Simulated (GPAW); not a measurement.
**Fe4 MgO1 Fe4 001: parallel and opposed starts**

Aim: find out whether Fe4 MgO1 Fe4 001 carries moments, and which collinear order costs least.

Method: PBE; plane waves with GPAW's PAW setups, scalar-relativistic, in GPAW 26.7.0.

## 1. Starting point

The cell holds 10 atoms: 8 Fe, 1 Mg and 1 O. Cell: a = 2.978 Å, b = 2.978 Å, c = 24.283 Å, α = 90.0°, β = 90.0°, γ = 90.0°. metal(001) layers on top of O at 2.15 A, MgO layers 2.106 A apart, unrelaxed, 12 A of vacuum. Vacuum lies along c.

## 2. Start 1: ferro ++++++++

Parallel moments need no larger cell; this start tests for a ferromagnetic state only.

Contents of order1.py:

```python
import json
import numpy as np
from ase import Atoms
from ase.parallel import paropen, parprint
from gpaw import GPAW

atoms = Atoms(['Fe', 'Fe', 'Fe', 'Fe', 'Mg', 'O', 'Fe', 'Fe', 'Fe', 'Fe'],
    cell=[[2.978, 0.0, 0.0],
         [0.0, 2.978, 0.0],
         [0.0, 0.0, 24.283326]],
    scaled_positions=[[0.0, 0.0, 0.247083],
         [0.5, 0.5, 0.301876],
         [0.0, 0.0, 0.356669],
         [0.5, 0.5, 0.411462],
         [0.0, 0.0, 0.5],
         [0.5, 0.5, 0.5],
         [0.5, 0.5, 0.588538],
         [0.0, 0.0, 0.643331],
         [0.5, 0.5, 0.698124],
         [0.0, 0.0, 0.752917]],
    pbc=True,
    magmoms=[2.6, 2.6, 2.6, 2.6, 0.0, 0.0, 2.6, 2.6, 2.6, 2.6])
atoms.calc = GPAW(mode={'name': 'pw', 'ecut': 600},
    xc='PBE',
    kpts={'size': (16, 16, 1), 'gamma': True},
    occupations={'name': 'fermi-dirac', 'width': 0.05},
    convergence={'density': 1e-05, 'energy': 1e-05},
    maxiter=200,
    mixer={'name': 'pulay', 'beta': 0.03, 'nmaxold': 8, 'weight': 100},
    symmetry={'tolerance': 1e-4},
    txt='order1.txt')
e = atoms.get_potential_energy(force_consistent=True)
res = {'free_energy': e, 'energy_sigma0': atoms.get_potential_energy(), 'fermi_energy': atoms.calc.get_fermi_level()}
res['moments'] = atoms.get_magnetic_moments().tolist()
res['total'] = atoms.get_magnetic_moment()
parprint('site moments (muB):', np.round(res['moments'], 3))
parprint(f"total moment: {res['total']:.3f} muB")
parprint(f'free energy: {e:.6f} eV')
atoms.calc.write('order1.gpw')
with paropen('results.json', 'w') as f:
    json.dump(res, f)
```

The run is started by

```
> OMP_NUM_THREADS=1 mpirun -n 4 gpaw python order1.py > order1.log
```

What it wrote:

```text
site moments (muB): [ 2.945  2.452  2.541  2.782 -0.014  0.044  2.782  2.541  2.452  2.945]
total moment: 21.747 muB
free energy: -79.255557 eV

--- order1.txt ---
Input parameters:
  mode=PW(ecut=600),
  convergence={'density': 1e-05, 'energy': 1e-05},
  kpts=MonkhorstPack(size=(16, 16, 1), gamma=True),
  maxiter=200,
  mixer=Pulay(name='pulay', nmaxold=8, beta=0.03, weight=100, sigma=0.015, g_ss=None),
  occupations=Occupations(name='fermi-dirac', width=0.05),
  symmetry=Symmetry(tolerance=0.0001),
  xc=XC(name='PBE')

Diagonalizing LCAO Hamiltonian
Converting LCAO to pw mode
   .------.
  /|      |
 * |      |
 | |      |
 | |      |
 | |      |
 | |      |
 | |      |
 | |      |
 Fe|      |
 | |  Fe  |
 | |      |
 | |      |
 Fe|  Fe  |
 | |      |
 | |      |
 | |  O   |
 Mg|      |
 | |      |
 | |  Fe  |
 | |      |
 Fe|      |
 | |  Fe  |
 | |      |
 | |      |
 Fe|      |
 | |      |
 | |      |
 | |      |
 | |      |
 | .------.
 |/      /
 *------*

Atoms  # Å, Bohr magnetons
|   | symbol |        x |        y |         z |    initial magnetic moments |
|---|--------|----------|----------|-----------|-----------------------------|
| 0 |     Fe | 0.000000 | 0.000000 |  5.999997 | ( 0.0000,  0.0000,  2.6000) |
| 1 |     Fe | 1.489000 | 1.489000 |  7.330553 | ( 0.0000,  0.0000,  2.6000) |
| 2 |     Fe | 0.000000 | 0.000000 |  8.661110 | ( 0.0000,  0.0000,  2.6000) |
| 3 |     Fe | 1.489000 | 1.489000 |  9.991666 | ( 0.0000,  0.0000,  2.6000) |
| 4 |     Mg | 0.000000 | 0.000000 | 12.141663 | ( 0.0000,  0.0000,  0.0000) |
| 5 |      O | 1.489000 | 1.489000 | 12.141663 | ( 0.0000,  0.0000,  0.0000) |
| 6 |     Fe | 1.489000 | 1.489000 | 14.291660 | ( 0.0000,  0.0000,  2.6000) |
| 7 |     Fe | 0.000000 | 0.000000 | 15.622216 | ( 0.0000,  0.0000,  2.6000) |
| 8 |     Fe | 1.489000 | 1.489000 | 16.952773 | ( 0.0000,  0.0000,  2.6000) |
| 9 |     Fe | 0.000000 | 0.000000 | 18.283329 | ( 0.0000,  0.0000,  2.6000) |

Unit cell  # Å
| periodic |        x |        y |         z |   lengths |    angles |
|----------|----------|----------|-----------|-----------|-----------|
|      yes | 2.978000 | 0.000000 |  0.000000 |  2.978000 | 90.000000 |
|      yes | 0.000000 | 2.978000 |  0.000000 |  2.978000 | 90.000000 |
|      yes | 0.000000 | 0.000000 | 24.283326 | 24.283326 | 90.000000 |

Number of symmetries: 16

BZ-sampling:
  Number of BZ points: 256
  Number of IBZ points: 45

  Monkhorst-Pack size: [16, 16, 1]
  Monkhorst-Pack shift: [0.03125, 0.03125, 0.0]

K-points  # in reciprocal-cell coordinates
|     |                                coordinates |     weight |
|-----|--------------------------------------------|------------|
|   0 | (  0.00000000,   0.00000000,   0.00000000) | 0.00390625 |
|   1 | (  0.06250000,   0.00000000,   0.00000000) | 0.01562500 |
|   2 | (  0.06250000,   0.06250000,   0.00000000) | 0.01562500 |
|   3 | (  0.12500000,   0.00000000,   0.00000000) | 0.01562500 |
|   4 | (  0.12500000,   0.06250000,   0.00000000) | 0.03125000 |
|   5 | (  0.12500000,   0.12500000,   0.00000000) | 0.01562500 |
|   6 | (  0.18750000,   0.00000000,   0.00000000) | 0.01562500 |
|   7 | (  0.18750000,   0.06250000,   0.00000000) | 0.03125000 |
|   8 | (  0.18750000,   0.12500000,   0.00000000) | 0.03125000 |
|   9 | (  0.18750000,   0.18750000,   0.00000000) | 0.01562500 |
| ... |                                            |            |
|  44 | (  0.50000000,   0.50000000,   0.00000000) | 0.00390625 |

Plane wave coefficients: 7264
Cutoff: 600.0 eV

Spin-components: 2 (collinear spins)
Bands:           65
Projectors:      58
Spin-degeneracy: 1
Datatype:        complex128

Parallelization:
  kpt:    4
  domain: 1
  band:   1

Density:
  Valence electrons: 80.0
  Components: 2
  Grid points: [ 18  18 140]
  Charge: 0.0  # |e|

Potential:
  Grid points: [ 18  18 140]

species:
  Fe:
    name:    Iron
    Z:       26.0
    valence: 8
    core:    18
    charge:  0.0  # [|e|]
    compensation charges:
      type: gauss
      rc: 0.33  # [Å]
      lmax: 2
    cutoffs:
      filter: 2.06  # [Å]
      core: 2.67  # [Å]
    projectors
    | kind |    occ | energy [eV] | rcut [Å] |
    |------|--------|-------------|----------|
    |   4s |  2.000 |      -5.291 |    1.164 |
    |   4p |  0.000 |      -1.326 |    1.058 |
    |   3d |  6.000 |      -7.505 |    1.058 |
    |    s |        |      21.920 |    1.164 |
    |    p |        |      25.885 |    1.058 |
    |    d |        |      19.706 |    1.058 |

    Using partial waves for Fe as LCAO basis

  Mg:
    name:    Magnesium
    Z:       12.0
    valence: 10
    core:    2
    charge:  0.0  # [|e|]
    compensation charges:
      type: gauss
      rc: 0.33  # [Å]
      lmax: 2
    cutoffs:
      filter: 1.86  # [Å]
      core: 0.54  # [Å]
    projectors
    | kind |    occ | energy [eV] | rcut [Å] |
    |------|--------|-------------|----------|
    |   2s |  2.000 |     -79.840 |    1.090 |
    |   3s |  2.000 |      -4.705 |    1.090 |
    |   2p |  6.000 |     -46.613 |    1.085 |
    |   3p |  0.000 |      -1.330 |    1.085 |
    |    d |        |       0.000 |    1.037 |

    Using partial waves for Mg as LCAO basis

  O:
    name:    Oxygen
    Z:       8.0
    valence: 6
    core:    2
    charge:  0.0  # [|e|]
    compensation charges:
      type: gauss
      rc: 0.21  # [Å]
      lmax: 2
    cutoffs:
      filter: 1.17  # [Å]
      core: 0.83  # [Å]
    projectors
    | kind |    occ | energy [eV] | rcut [Å] |
    |------|--------|-------------|----------|
    |   2s |  2.000 |     -23.961 |    0.688 |
    |   2p |  4.000 |      -9.029 |    0.598 |
    |    s |        |       3.251 |    0.688 |
    |    p |        |      18.182 |    0.598 |
    |    d |        |       0.000 |    0.619 |

    Using partial waves for O as LCAO basis

Reference energy: -284446.133989  # eV

eigensolver:
  PPCG
  Converge bands: occupied
  niter=2

density mixing:
  Pulay-Mixer
  Linear mixing parameters: 0.03
  Old densities: 8
  Fourier metric: weight=100, sigma=0.015

occupation numbers:
  Fermi-Dirac:
    width: 0.0500  # eV

poisson solver:
  ecut: 4800.0  # eV

xc functional:
  name: PBE with 2 nearest neighbor stencil

convergence criteria:
- Maximum integral of absolute [dens]ity change: 1e-05 electrons / valence electron
- Maximum [total energy] change in last 3 cyles: 1e-05 eV / valence electron
- Maximum integral of absolute [eigenst]ate change: 4e-08 eV^2 / valence electron
maximum number of iterations: 200

SCF iterations
|iter     |      energy | eigst |  dens |  magmom |
|---------|-------------|-------|-------|---------|
|iter:   1|       0s |  -82.226458 | +0.41 |       | +20.8369|
|iter:   2|      15s |  -80.836123 | -1.17 | -0.81 | +20.8572|
|iter:   3|      29s |  -80.392247 | -1.81 | -0.93 | +20.8678|
|iter:   4|      43s |  -79.983388 | -2.24 | -0.95 | +20.8735|
|iter:   5|      59s |  -78.699850 | -0.62 | -0.97 | +20.9319|
|iter:   6|      77s |  -78.626300 | -2.02 | -1.14 | +20.9372|
|iter:   7|      92s |  -78.621502 | -2.88 | -1.18 | +20.9569|
|iter:   8|     106s |  -78.864232 | -1.91 | -1.21 | +21.1142|
|iter:   9|     121s |  -78.883151 | -2.41 | -1.30 | +21.1387|
|iter:  10|     136s |  -79.000452 | -2.66 | -1.37 | +21.2351|
[... 32 iterations left out ...]
|iter:  43|     573s |  -79.207348c| -8.18c| -4.62 | +21.7469|
|iter:  44|     580s |  -79.207347c| -8.69c| -4.66 | +21.7468|
|iter:  45|     586s |  -79.207348c| -8.83c| -4.71 | +21.7469|
|iter:  46|     593s |  -79.207348c| -8.99c| -4.74 | +21.7470|
|iter:  47|     599s |  -79.207349c| -8.48c| -4.70 | +21.7471|
|iter:  48|     606s |  -79.207349c| -8.35c| -4.85 | +21.7470|
|iter:  49|     613s |  -79.207348c| -9.12c| -4.84 | +21.7470|
|iter:  50|     621s |  -79.207349c| -9.13c| -4.82 | +21.7471|
|iter:  51|     628s |  -79.207350c| -8.98c| -4.89 | +21.7472|
|iter:  52|     635s |  -79.207350c| -8.93c| -5.01c| +21.7473|

Converged in 52 steps
Energy contributions relative to reference atoms: (reference = -284446.133989)

Energy contributions:
  Kinetic:          84.190531
  Coulomb:         -70.223111
  Zero:              0.412593
  External:          0.000000
  Xc:              -93.539157
  Entropy:          -0.096412
  Spinorbit:         0.000000
  ----------------------------
  Free energy:     -79.255557
  Extrapolated:    -79.207350

dipole moment: (-33.281771, -33.281771, -0.000954)  # |e|*Ang

Total magnetic moment: (0.000000, 0.000000, 21.747340)

Local magnetic moments
|        x |        y |         z |
|----------|----------|-----------|
| 0.000000 | 0.000000 |  2.945436 |  # Fe   0
| 0.000000 | 0.000000 |  2.452254 |  # Fe   1
| 0.000000 | 0.000000 |  2.540775 |  # Fe   2
| 0.000000 | 0.000000 |  2.782462 |  # Fe   3
| 0.000000 | 0.000000 | -0.014092 |  # Mg   4
| 0.000000 | 0.000000 |  0.044170 |  # O    5
| 0.000000 | 0.000000 |  2.782462 |  # Fe   6
| 0.000000 | 0.000000 |  2.540775 |  # Fe   7
| 0.000000 | 0.000000 |  2.452254 |  # Fe   8
| 0.000000 | 0.000000 |  2.945436 |  # Fe   9

Fermi level: 3.414
Eigenvalues  # (at kpt = [0.000, 0.000, 0.000])
| band index |      eig [eV] | occ [0-1] |      eig [eV] | occ [0-1] |
|------------|---------------|-----------|---------------|-----------|
|          0 |       -72.580 |     1.000 |       -72.589 |     1.000 |
|        ... |               |           |               |           |
|         33 |         1.387 |     1.000 |         3.766 |     0.001 |
|         34 |         1.427 |     1.000 |         3.831 |     0.000 |
|         35 |         1.427 |     1.000 |         3.832 |     0.000 |
|         36 |         1.454 |     1.000 |         4.030 |     0.000 |
|         37 |         1.460 |     1.000 |         4.030 |     0.000 |
|         38 |         1.460 |     1.000 |         4.130 |     0.000 |
|         39 |         1.466 |     1.000 |         4.130 |     0.000 |
|         40 |         1.996 |     1.000 |         4.275 |     0.000 |
|         41 |         2.035 |     1.000 |         4.831 |     0.000 |
|         42 |         2.038 |     1.000 |         4.832 |     0.000 |
|         43 |         2.307 |     1.000 |         5.057 |     0.000 |
|         44 |         2.307 |     1.000 |         5.066 |     0.000 |
|         45 |         2.435 |     1.000 |         5.184 |     0.000 |
|         46 |         2.559 |     1.000 |         5.184 |     0.000 |
|         47 |         2.559 |     1.000 |         5.195 |     0.000 |
|        ... |               |           |               |           |
|         64 |        12.559 |     0.000 |        13.047 |     0.000 |

No gap
No difference between direct/indirect transitions
```

Wall time 11 min (4 MPI ranks of Intel Xeon Platinum 8375C at 2.90GHz (Ice Lake), shared host); peak memory 1.9 GiB.

Spin moment in the augmentation sphere by atom:

```csv
atom,spin moment in the augmentation sphere (μB)
Fe1,2.95
Fe2,2.45
Fe3,2.54
Fe4,2.78
Mg5,-0.01
O6,0.04
Fe7,2.78
Fe8,2.54
Fe9,2.45
Fe10,2.95
```

Read from the output:

```yaml
magnetization: 21.75 μB
final_state: ferromagnetic
```

After 52 cycles the largest moment stands at 2.95 μB.

(Part 1 of 2 ends here.)

[Logs and program files are shortened in this print: banners, set-up blocks, solver, clock and traceback lines can be left out without a mark of their own.]

[Logs are printed without paths, hosts, clocks, repeated set-up lines and the standing remarks that a program may print on its own settings, such as how far it seeks lower states.]

[Hosts, paths, dates, database ids (printed as entryN), source tags and the programs' standing remarks are cut or masked in the printed files.]

[Where a cell is said to come from a database of computed structures, the database is the Materials Project.]
